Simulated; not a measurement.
## Simulated STM of Ni(100)-(2x1)-H, hollow site

Wanted: filled- and empty-state images of Ni(100)-(2x1)-H, hollow site.

Method: plane-wave DFT, PBE-D3(BJ), built-in PAW, in the first sound run; inputs show where later runs differ.

**1. The starting structure**

The cell holds 9 atoms: 8 Ni and 1 H. Cell: a = 4.978 Å, b = 2.489 Å, c = 22.780 Å, α = 90.0°, β = 90.0°, γ = 90.0°. Vacuum lies along c.

**2. Relaxation**

The structure is relaxed first, because levels and dipoles at a surface follow the positions of the outer atoms.

Input file input.yaml:

```yaml
crystal:
  lattice:
    - [4.9780317396, 0.0, 0.0]
    - [0.0, 2.4890158698, 0.0]
    - [0.0, 0.0, 22.78]
  atoms:
    - { symbol: Ni, position: [0.25, 0.5, 0.3731343284], spin: 0.7 }
    - { symbol: Ni, position: [0.75, 0.5, 0.3731343284], spin: 0.7 }
    - { symbol: Ni, position: [0.0, 0.0, 0.4503950834], spin: 0.7 }
    - { symbol: Ni, position: [0.5, 0.0, 0.4503950834], spin: 0.7 }
    - { symbol: Ni, position: [0.25, 0.5, 0.5276558385], spin: 0.7 }
    - { symbol: Ni, position: [0.75, 0.5, 0.5276558385], spin: 0.7 }
    - { symbol: Ni, position: [0.0, 0.0, 0.6049165935], spin: 0.7 }
    - { symbol: Ni, position: [0.5, 0.0, 0.6049165935], spin: 0.7 }
    - { symbol: H, position: [0.25, 0.5, 0.6268656716] }
magnetization:
  spin_polarized: true
kpoints:
  mp_grid: { grid: [6, 11, 1] }
hamiltonian:
  xc: pbe
  dispersion: d3bj
scf:
  occupations: { method: fermi_dirac, width: 0.1 }
  convergence: { dr2_threshold: 1.0e-08 }
efield:
  axis: 3
  dipole_correction: true
  ramp_position: 0.97
  ramp_width: 0.06
relax:
  f_tol: 0.015
  max_steps: 90
  constraints: [{ sites: [0, 1, 2, 3] }]
output:
  write_potential: true
  write_density: true
  volumetric_format: npy
```

The run is started by

```console
> dft run input.yaml --threads 4 --pin off --max-ram 6144MiB --backend cpu --events-out ev --progress --plain --runs-dir out
```

Numbers of over 12 decimals in the logs are rounded to 6 here.

Log:

```text
Engine: dft, aarch64-unknown-linux-gnu
Pseudopotentials: kind: paw
Pseudopotential: Ni, paw, valence charge 18, recommended cutoff 420 eV (normal), Ni.paw
Pseudopotential: H, paw, valence charge 1, recommended cutoff 420 eV (normal), H.paw
Functional definition: PBE
  parameter kappa = 0.804
  parameter beta = 0.066725
  exchange = pbe_x(kappa = kappa, mu = beta*pi^2/3)
  correlation = pbe_c(beta = beta)
Crystal: 9 atoms, lattice volume = 282.253 Å³
Basis set: ecut = 420 eV, 5533 PW (Γ), exchange–correlation on 72×36×320 points (8 copies of the dense FFT grid, shifted against one another)
Bands: 91, of which v1, the nominal top of the filled ones, is band 73 counted from 1 (72 counted from 0)
Symmetry: 4 space group operations
k-points: 24 of 66
Non-local potential: Ni, projectors of the file, l = 0: 3, l = 1: 2, l = 2: 3, l = 3: 1
Non-local potential: H, projectors of the file, l = 0: 2, l = 1: 1
PAW form: soft (Blöchl's): semilocal exchange-correlation on the pseudo side does not see the compensation charge
PAW one-centre angular grid: Ni, 590 points (default); XC on 64 Gauss nodes
PAW one-centre angular grid: H, 110 points (default); XC on 64 Gauss nodes
Initial density: superposition of atomic densities (neutral atoms: chi_scale 0, normalization atom)
Starting moments: Σ|m| = 5.6 μB on 8 of 9 sites
Initial wavefunctions: pseudopotential atomic-orbital guess
Functional: x = pbe(κ = 0.804, μ = 0.219515), c = pbe(β = 0.066725)
SCF iter   1: F=—  HF=-46725.448460 eV  |F-HF|=—  |Δ(HF+E_count)|=         —  Δρ=2.39e-2 (↑1.32e-2 ↓2.39e-2)  dr2=6.71e0  dr2_m=4.03e-1  M=5.827 μB ∫|m|=6.094 μB  β_m=1.00  ethr=3.10e-3  p=0.000 e·Å  D=1.12e-5 V/Å  ΔV_dip=-0.00 eV  dr2_dipole=1.92e-2  V_vac-E_F(+/−)=7.14/7.14 eV  ⟨swp⟩=10.6  Hψ=22238  notcnv=0  defer=149
Mixer restart at iter 1: flushing history
efield: sawtooth ramp at fractional position 0.9700 (set: `efield.ramp_position`, or a place that a band, a saddle search or an elastic batch's reference lends), width 0.0600; the density the first Hamiltonian is built on has a dipole p = 0.000 e·Å; the dipole correction subtracts the counter field D = 1.12e-5 V/Å, which shifts the + side's vacuum level by -0.00 eV against the − side's; the planar-averaged density in the ramp window peaks in size at 2.5e-5 e/Å³
preconditioner: auto → LDOS  [metal: Δε(μ)=0.003 eV  Ē_g=7.188 eV  σ=0.100 eV  W_gap=0.01  n_scr=46 (ndim 8)  ℏωp=19.9 eV  f_vac=0.617  D(μ)=16.46/eV (n_scr^D=168)]
spin=Collinear: LDOS preconditioning applied to the charge; magnetization (m = ρ↑ − ρ↓) channel mixes plain (no charge-response kernel on spin).
SCF iter   2: F=—  HF=-46726.886659 eV  |F-HF|=—  |Δ(HF+E_count)|=    1.44e0  Δρ=1.22e-2 (↑1.22e-2 ↓1.01e-2)  dr2=1.37e0  dr2_m=1.12e-2  M=5.687 μB ∫|m|=6.214 μB  β_m=0.33  ethr=3.10e-3  p=-0.006 e·Å  D=-3.78e-3 V/Å  ΔV_dip=0.09 eV  dr2_dipole=3.50e-6  V_vac-E_F(+/−)=6.32/6.23 eV  ⟨swp⟩=2.4  Hψ=7322  notcnv=0  defer=253
density mixer auto → msr1: a metal under ldos (density of states about μ 3.80 of a free-electron gas's, 46 screened modes)
SCF iter   3: F=—  HF=-46729.910668 eV  |F-HF|=—  |Δ(HF+E_count)|=    3.02e0  Δρ=5.85e-3 (↑5.71e-3 ↓5.85e-3)  dr2=3.19e-1  dr2_m=1.12e-2  M=5.630 μB ∫|m|=6.203 μB  β_m=0.50  ethr=9.45e-4  p=-0.003 e·Å  D=-2.24e-3 V/Å  ΔV_dip=0.05 eV  dr2_dipole=2.90e-4  V_vac-E_F(+/−)=5.82/5.77 eV  ⟨swp⟩=2.9  Hψ=6981  notcnv=0  defer=243
SCF iter   4: F=—  HF=-46732.825194 eV  |F-HF|=—  |Δ(HF+E_count)|=    2.91e0  Δρ=6.94e-3 (↑4.46e-3 ↓6.94e-3)  dr2=2.07e-1  dr2_m=1.80e-2  M=5.430 μB ∫|m|=6.097 μB  β_m=0.75  ethr=2.20e-4  p=-0.000 e·Å  D=-1.53e-4 V/Å  ΔV_dip=0.00 eV  dr2_dipole=4.78e-4  V_vac-E_F(+/−)=5.27/5.26 eV  ⟨swp⟩=2.9  Hψ=8150  notcnv=0  defer=236
SCF iter   5: F=—  HF=-46733.607399 eV  |F-HF|=—  |Δ(HF+E_count)|=         —  Δρ=6.48e-3 (↑4.79e-3 ↓6.48e-3)  dr2=1.07e-1  dr2_m=5.06e-2  M=4.997 μB ∫|m|=5.683 μB  β_m=0.75  ethr=1.43e-4  p=-0.002 e·Å  D=-9.99e-4 V/Å  ΔV_dip=0.02 eV  dr2_dipole=4.61e-3  V_vac-E_F(+/−)=5.00/4.98 eV  ⟨swp⟩=3.0  Hψ=9078  notcnv=0  defer=241
SCF iter   6: F=—  HF=-46733.608841 eV  |F-HF|=—  |Δ(HF+E_count)|=   1.44e-3  Δρ=6.12e-3 (↑2.45e-3 ↓6.12e-3)  dr2=1.06e-1  dr2_m=1.46e-2  M=4.946 μB ∫|m|=5.614 μB  β_m=0.68  ethr=7.38e-5  p=-0.001 e·Å  D=-7.78e-4 V/Å  ΔV_dip=0.02 eV  dr2_dipole=4.31e-5  V_vac-E_F(+/−)=5.01/5.00 eV  ⟨swp⟩=2.3  Hψ=8443  notcnv=0  defer=301
SCF iter   7: F=—  HF=-46733.594957 eV  |F-HF|=—  |Δ(HF+E_count)|=   1.39e-2  Δρ=2.31e-3 (↑2.19e-3 ↓2.31e-3)  dr2=2.84e-2  dr2_m=1.55e-3  M=4.958 μB ∫|m|=5.624 μB  β_m=0.62  ethr=7.32e-5  p=-0.004 e·Å  D=-2.36e-3 V/Å  ΔV_dip=0.05 eV  dr2_dipole=8.53e-6  V_vac-E_F(+/−)=4.95/4.90 eV  ⟨swp⟩=2.0  Hψ=7705  notcnv=0  defer=282
SCF iter   8: F=—  HF=-46733.587937 eV  |F-HF|=—  |Δ(HF+E_count)|=   7.02e-3  Δρ=5.63e-4 (↑5.63e-4 ↓3.24e-4)  dr2=7.70e-4  dr2_m=3.11e-4  M=4.943 μB ∫|m|=5.605 μB  β_m=0.64  ethr=1.96e-5  p=-0.003 e·Å  D=-1.98e-3 V/Å  ΔV_dip=0.05 eV  dr2_dipole=5.53e-5  V_vac-E_F(+/−)=4.96/4.91 eV  ⟨swp⟩=2.6  Hψ=7822  notcnv=0  defer=300
SCF iter   9: F=—  HF=-46733.588028 eV  |F-HF|=—  |Δ(HF+E_count)|=   9.10e-5  Δρ=4.92e-4 (↑1.83e-4 ↓4.92e-4)  dr2=7.27e-4  dr2_m=7.95e-5  M=4.938 μB ∫|m|=5.602 μB  β_m=0.54  ethr=5.31e-7  p=-0.004 e·Å  D=-2.52e-3 V/Å  ΔV_dip=0.06 eV  dr2_dipole=3.30e-6  V_vac-E_F(+/−)=4.96/4.90 eV  ⟨swp⟩=2.7  Hψ=8899  notcnv=0  defer=300
SCF iter  10: F=—  HF=-46733.587804 eV  |F-HF|=—  |Δ(HF+E_count)|=   2.24e-4  Δρ=1.09e-4 (↑8.56e-5 ↓1.09e-4)  dr2=5.41e-5  dr2_m=6.01e-6  M=4.936 μB ∫|m|=5.601 μB  β_m=0.57  ethr=5.02e-7  p=-0.004 e·Å  D=-2.47e-3 V/Å  ΔV_dip=0.06 eV  dr2_dipole=1.40e-8  V_vac-E_F(+/−)=4.95/4.90 eV  ⟨swp⟩=2.0  Hψ=6421  notcnv=0  defer=300
SCF iter  11: F=—  HF=-46733.587846 eV  |F-HF|=—  |Δ(HF+E_count)|=   4.21e-5  Δρ=6.71e-5 (↑1.33e-5 ↓6.71e-5)  dr2=1.54e-5  dr2_m=3.07e-6  M=4.938 μB ∫|m|=5.603 μB  β_m=0.59  ethr=3.73e-8  p=-0.004 e·Å  D=-2.59e-3 V/Å  ΔV_dip=0.06 eV  dr2_dipole=1.72e-6  V_vac-E_F(+/−)=4.95/4.90 eV  ⟨swp⟩=2.6  Hψ=7996  notcnv=0  defer=300
SCF iter  12: F=—  HF=-46733.587848 eV  |F-HF|=—  |Δ(HF+E_count)|=   1.67e-6  Δρ=4.36e-5 (↑2.16e-5 ↓4.36e-5)  dr2=7.76e-6  dr2_m=5.17e-7  M=4.938 μB ∫|m|=5.604 μB  β_m=0.64  ethr=1.06e-8  p=-0.004 e·Å  D=-2.58e-3 V/Å  ΔV_dip=0.06 eV  dr2_dipole=2.73e-7  V_vac-E_F(+/−)=4.95/4.90 eV  ⟨swp⟩=2.0  Hψ=6074  notcnv=0  defer=300
[...]
spin=Collinear: LDOS preconditioning applied to the charge; magnetization (m = ρ↑ − ρ↓) channel mixes plain (no charge-response kernel on spin).
SCF iter   2: F=—  HF=-46733.601563 eV  |F-HF|=—  |Δ(HF+E_count)|=   3.04e-5  Δρ=9.09e-5 (↑9.09e-5 ↓8.62e-5)  dr2=1.04e-4  dr2_m=4.33e-7  M=4.928 μB ∫|m|=5.586 μB  β_m=0.37  ethr=2.49e-7  p=-0.004 e·Å  D=-2.84e-3 V/Å  ΔV_dip=0.06 eV  dr2_dipole=2.53e-5  V_vac-E_F(+/−)=4.96/4.90 eV  ⟨swp⟩=2.0  Hψ=6733  notcnv=0  defer=302
density mixer auto → msr1: a metal under ldos (density of states about μ 3.57 of a free-electron gas's, 46 screened modes)
SCF iter   3: F=—  HF=-46733.601558 eV  |F-HF|=—  |Δ(HF+E_count)|=   5.00e-6  Δρ=6.16e-5 (↑6.16e-5 ↓4.67e-5)  dr2=1.45e-5  dr2_m=2.74e-6  M=4.928 μB ∫|m|=5.586 μB  β_m=0.40  ethr=7.16e-8  p=-0.005 e·Å  D=-2.89e-3 V/Å  ΔV_dip=0.07 eV  dr2_dipole=1.22e-6  V_vac-E_F(+/−)=4.96/4.90 eV  ⟨swp⟩=2.2  Hψ=5964  notcnv=0  defer=302
SCF iter   4: F=—  HF=-46733.601560 eV  |F-HF|=—  |Δ(HF+E_count)|=   2.37e-6  Δρ=3.56e-5 (↑3.56e-5 ↓3.12e-5)  dr2=4.39e-6  dr2_m=1.98e-6  M=4.929 μB ∫|m|=5.586 μB  β_m=0.51  ethr=1.00e-8  p=-0.004 e·Å  D=-2.85e-3 V/Å  ΔV_dip=0.07 eV  dr2_dipole=3.94e-7  V_vac-E_F(+/−)=4.96/4.90 eV  ⟨swp⟩=2.0  Hψ=6315  notcnv=0  defer=302
SCF iter   5: F=—  HF=-46733.601564 eV  |F-HF|=—  |Δ(HF+E_count)|=   4.05e-6  Δρ=1.41e-5 (↑1.40e-5 ↓1.41e-5)  dr2=3.35e-7  dr2_m=4.51e-7  M=4.929 μB ∫|m|=5.587 μB  β_m=0.61  ethr=3.02e-9  p=-0.004 e·Å  D=-2.80e-3 V/Å  ΔV_dip=0.06 eV  dr2_dipole=2.31e-9  V_vac-E_F(+/−)=4.96/4.90 eV  ⟨swp⟩=2.0  Hψ=6904  notcnv=0  defer=302
SCF iter   6: F=—  HF=-46733.601565 eV  |F-HF|=—  |Δ(HF+E_count)|=   6.29e-7  Δρ=1.04e-5 (↑6.99e-6 ↓1.04e-5)  dr2=2.66e-7  dr2_m=1.15e-7  M=4.929 μB ∫|m|=5.587 μB  β_m=0.67  ethr=2.31e-10  p=-0.004 e·Å  D=-2.79e-3 V/Å  ΔV_dip=0.06 eV  dr2_dipole=1.27e-8  V_vac-E_F(+/−)=4.96/4.90 eV  ⟨swp⟩=3.1  Hψ=9083  notcnv=0  defer=302
SCF iter   7: F=—  HF=-46733.601565 eV  |F-HF|=—  |Δ(HF+E_count)|=   2.09e-7  Δρ=5.65e-6 (↑5.65e-6 ↓3.39e-6)  dr2=1.93e-7  dr2_m=1.84e-8  M=4.930 μB ∫|m|=5.588 μB  β_m=0.60  ethr=1.84e-10  p=-0.004 e·Å  D=-2.78e-3 V/Å  ΔV_dip=0.06 eV  dr2_dipole=4.04e-8  V_vac-E_F(+/−)=4.96/4.90 eV  ⟨swp⟩=2.3  Hψ=7850  notcnv=0  defer=302
SCF iter   8: F=—  HF=-46733.601565 eV  |F-HF|=—  |Δ(HF+E_count)|=   6.32e-9  Δρ=2.26e-6 (↑1.84e-6 ↓2.26e-6)  dr2=1.62e-8  dr2_m=4.83e-9  M=4.930 μB ∫|m|=5.588 μB  β_m=0.57  ethr=1.33e-10  p=-0.004 e·Å  D=-2.78e-3 V/Å  ΔV_dip=0.06 eV  dr2_dipole=2.04e-10  V_vac-E_F(+/−)=4.96/4.90 eV  ⟨swp⟩=2.1  Hψ=6649  notcnv=0  defer=302
SCF iter   9: F=—  HF=-46733.601565 eV  |F-HF|=—  |Δ(HF+E_count)|=   9.29e-9  Δρ=8.79e-7 (↑7.92e-7 ↓8.79e-7)  dr2=2.44e-9  dr2_m=1.35e-9  M=4.930 μB ∫|m|=5.588 μB  β_m=0.62  ethr=1.12e-11  p=-0.004 e·Å  D=-2.78e-3 V/Å  ΔV_dip=0.06 eV  dr2_dipole=5.88e-10  V_vac-E_F(+/−)=4.96/4.90 eV  ⟨swp⟩=3.2  Hψ=8720  notcnv=0  defer=302
SCF iter  10: F=-46733.601565 eV  HF=-46733.601565 eV  |F-HF|=6.25e-9  |Δ(HF+E_count)|=   2.93e-9  Δρ=1.08e-6 (↑4.40e-7 ↓1.08e-6)  dr2=7.34e-9  dr2_m=3.83e-10  M=4.930 μB ∫|m|=5.588 μB  ethr=1.68e-12  p=-0.004 e·Å  D=-2.78e-3 V/Å  ΔV_dip=0.06 eV  dr2_dipole=9.40e-10  V_vac-E_F(+/−)=4.96/4.90 eV  ⟨swp⟩=6.1  Hψ=27351  notcnv=0
SCF 4 converged in 10 iterations: F = -46733.601565 eV  dr2 = 7.34e-9
relax step   4: F+E_penalty+E_count = -46733.60156488 eV  Δ(F+E_penalty+E_count) = -9.073e-5 eV  max|allowed force component| = 8.208e-3 eV/Å  Δτ_max = 0.0121 Å  (10 SCF iters, accepted)
NSCF: frozen V_eff on 24 k-points
the band table was solved once a step of the walk had ended and its energy, with any forces and stress, was formed, with the checks that follow a solve (24248 applications of the Hamiltonian). They found nothing against the state; the energy, forces and stress were not computed again (output.eigenvalues in the input reference)
WARN: The output density's exchange-correlation potential varies sharply where the density is thin. Do not read a vacuum level from v_tot or v_xc, or from such a field of the output density. On a cell that repeats whose density bears no net charge and no dipole along the vacuum's axis use v_es (v_loc + v_h of the components); under efield.dipole_correction with no amplitude use v_es + v_field, which holds any externa [...]
SCF converged after 10 iterations
Magnetization: 4.9298 μB (74.9649 up, 70.0351 down)
Absolute magnetization: 5.5930 μB (∫|ρ↑−ρ↓|, with the PAW one-centre terms)
Spin contamination: 0.0683 ħ² per cell (⟨S²⟩ above its minimum at these occupations)
Per-site moments (μB) at R_I (Å): [(0.760526, 1.026719), (0.751883, 1.026719), (0.690294, 1.012199), (0.690294, 1.012199), (0.707533, 0.944997), (0.640520, 1.013511), (0.469900, 0.755500), (0.469900, 0.755500), (-0.00759386, 0.755500)]
Free energy (F): -46733.601565 eV
Harris-Foulkes:  -46733.601565 eV  (|F-HF|=6.25e-9)
Internal energy: -46733.137118 eV  (E = F + TS)
E sigma→0 (E₀):  -46733.369341 eV
Entropy (-TS):   -0.464447 eV (-51.605 meV/atom)
Fermi energy:    2.329876 eV
Dipole field:    D = -0.002748 V/Å  (p = -0.004286 e·Å, saw-weighted, corrected)
Work function:   Φ+ = 4.9585 eV   Φ− = 4.8959 eV
Levels:          The Fermi level and band energies are counted from a zero that moves with the ramp; work functions are not
--- Per-component energies (eV) ---
  E_band       = -4532.824751
  E_kinetic    = 2267.639992
  E_local      = -312600.837125  (includes V_loc(G=0)·N_el)
  E_nonlocal   = 5102.602693
  E_hartree    = 152901.206121
  E_xc         = -681.118276
  E_vxc        = -877.801190  (∫ρ·V_xc dr)
  E_paw        = -13051.589799  (= ΣΔE_a)
  E_vpaw       = -4226.748699  (= ΣTr[D̂ρ^β])
  E_aug_tail   = 0.002942  (compensation charges beyond the density's cutoff)
  E_efield     = 0.000006  (sawtooth field / dipole correction)
  E_vefield    = -0.098551  (∫n·V_field dr)
  E_ewald      = 119331.674767
  E_disp       = -2.718439  (pairwise vdW)
  E_smearing   = -0.464447  (= −TS)
  E_closure    = 0.000000  (closes the sum)
  Σ components = -46733.601565   (vs F -46733.601565, Δ=0.00e0)
--- Forces (eV/Å), atoms counted from 1 ---
  atom   1  Ni     0.00000000     0.00000000     0.37314622
  atom   2  Ni     0.00000000     0.00000000     0.39360818
  atom   3  Ni    -0.08352121     0.00000000    -0.38535392
  atom   4  Ni     0.08352121     0.00000000    -0.38535392
  atom   5  Ni     0.00000000     0.00000000    -0.00017763
  atom   6  Ni     0.00000000     0.00000000     0.00287524
  atom   7  Ni     0.00820824     0.00000000     0.00316293
  atom   8  Ni    -0.00820824     0.00000000     0.00316293
  atom   9  H      0.00000000     0.00000000    -0.00510363
  max |Σ_I F_I| component: 3.36e-5 eV/Å
--- Band table (eV; the first three rows and the last of 48) ---
  k-point 0 ↑: bands = [... 69 lower, 1.6919, 1.6927, 1.7584, 1.7691, 1.8163, 1.8180, 1.8262, 2.5539, ... 14 higher]
  k-point 1 ↑: bands = [... 69 lower, 1.5881, 1.6248, 1.6319, 1.6573, 1.7630, 1.8518, 2.2360, 3.0222, ... 14 higher]
  k-point 2 ↑: bands = [... 69 lower, 1.5416, 1.6167, 1.7353, 1.7487, 1.7779, 1.8415, 3.0011, 3.7612, ... 14 higher]
  k-point 23 ↓: bands = [... 69 lower, 2.5118, 2.5383, 2.5734, 3.3022, 3.7154, 4.1693, 4.7704, 5.2411, ... 14 higher]
--- Relaxed structure (4 steps of the walk, 4 accepted, 0 SCFs on fresh bases) ---
  F+E_penalty+E_count = -46733.60156488 eV   max|allowed force component| = 8.208e-3 eV/Å
  atoms:
    - { symbol: Ni, position: [0.25, 0.5, 0.373134] }
    - { symbol: Ni, position: [0.750000, 0.5, 0.373134] }
    - { symbol: Ni, position: [0.0, 0.0, 0.4503950834] }
    - { symbol: Ni, position: [0.5, 0.0, 0.4503950834] }
    - { symbol: Ni, position: [0.25, 0.5, 0.525455] }
    - { symbol: Ni, position: [0.750000, 0.5, 0.527727] }
    - { symbol: Ni, position: [0.00217659, 0.0, 0.602639] }
    - { symbol: Ni, position: [0.497823, 0.0, 0.602639] }
    - { symbol: H, position: [0.25, 0.5, 0.626021] }
```

Wall time 3.6 min (4 threads of Arm Neoverse V2, shared host); peak memory 1.4 GiB; 14 min of CPU time.

The steps of the relaxation:

```
step  energy less that of the first step (eV)  largest force component (eV/Å)
   1                                   0.0000                          0.2092
   2                                  -0.0079                          0.1512
   3                                  -0.0136                          0.0173
   4                                  -0.0137                          0.0082
```

The run keeps the 4 symmetry operations that it works with, so distortions that break them were not tested.

The atoms that moved most (Å):

```
atom      dx     dy      dz  length
 Ni7   0.011  0.000  -0.052   0.053
 Ni8  -0.011  0.000  -0.052   0.053
 Ni5   0.000  0.000  -0.050   0.050
  H9   0.000  0.000  -0.019   0.019
```

Final coordinates:

```cif
data_structure
_symmetry_space_group_name_H-M 'P 1'
_symmetry_Int_Tables_number 1
_cell_length_a 4.9780
_cell_length_b 2.4890
_cell_length_c 22.7800
_cell_angle_alpha 90.000
_cell_angle_beta 90.000
_cell_angle_gamma 90.000
_cell_volume 282.25
loop_
_atom_site_label
_atom_site_type_symbol
_atom_site_fract_x
_atom_site_fract_y
_atom_site_fract_z
_atom_site_occupancy
Ni1 Ni 0.25000 0.50000 0.37313 1
Ni2 Ni 0.75000 0.50000 0.37313 1
Ni3 Ni 0.00000 0.00000 0.45040 1
Ni4 Ni 0.50000 0.00000 0.45040 1
Ni5 Ni 0.25000 0.50000 0.52545 1
Ni6 Ni 0.75000 0.50000 0.52773 1
Ni7 Ni 0.00218 0.00000 0.60264 1
Ni8 Ni 0.49782 0.00000 0.60264 1
H9 H 0.25000 0.50000 0.62602 1
```

Numbers from this step:

- energy at zero smearing: -46733.3693 eV
- total moment: 4.930 μB
- work function, upper face: 4.958 eV
- work function, lower face: 4.896 eV
- dipole along the normal: -0.004286 e·Å
- step between the vacuum levels: 0.06261 eV

Site moment by atom:

```
atom  site moment (μB)
 Ni1             0.761
 Ni2             0.752
 Ni3             0.690
 Ni4             0.690
 Ni5             0.708
 Ni6             0.641
 Ni7             0.470
 Ni8             0.470
  H9            -0.008
```

The relaxation took 4 steps and lowered the energy by 0.014 eV; the largest force on the free atoms ends at 0.0082 eV/Å.

The work function of the upper face is 4.96 eV.

(Part 1 of 3 ends here.)

[Logs are printed without paths, hosts, clocks, repeated set-up lines and the standing remarks that a program may print on its own settings, such as how far it seeks lower states.]

[Hosts, paths, dates, database ids (printed as entryN), source tags and the programs' standing remarks are cut or masked in the printed files.]
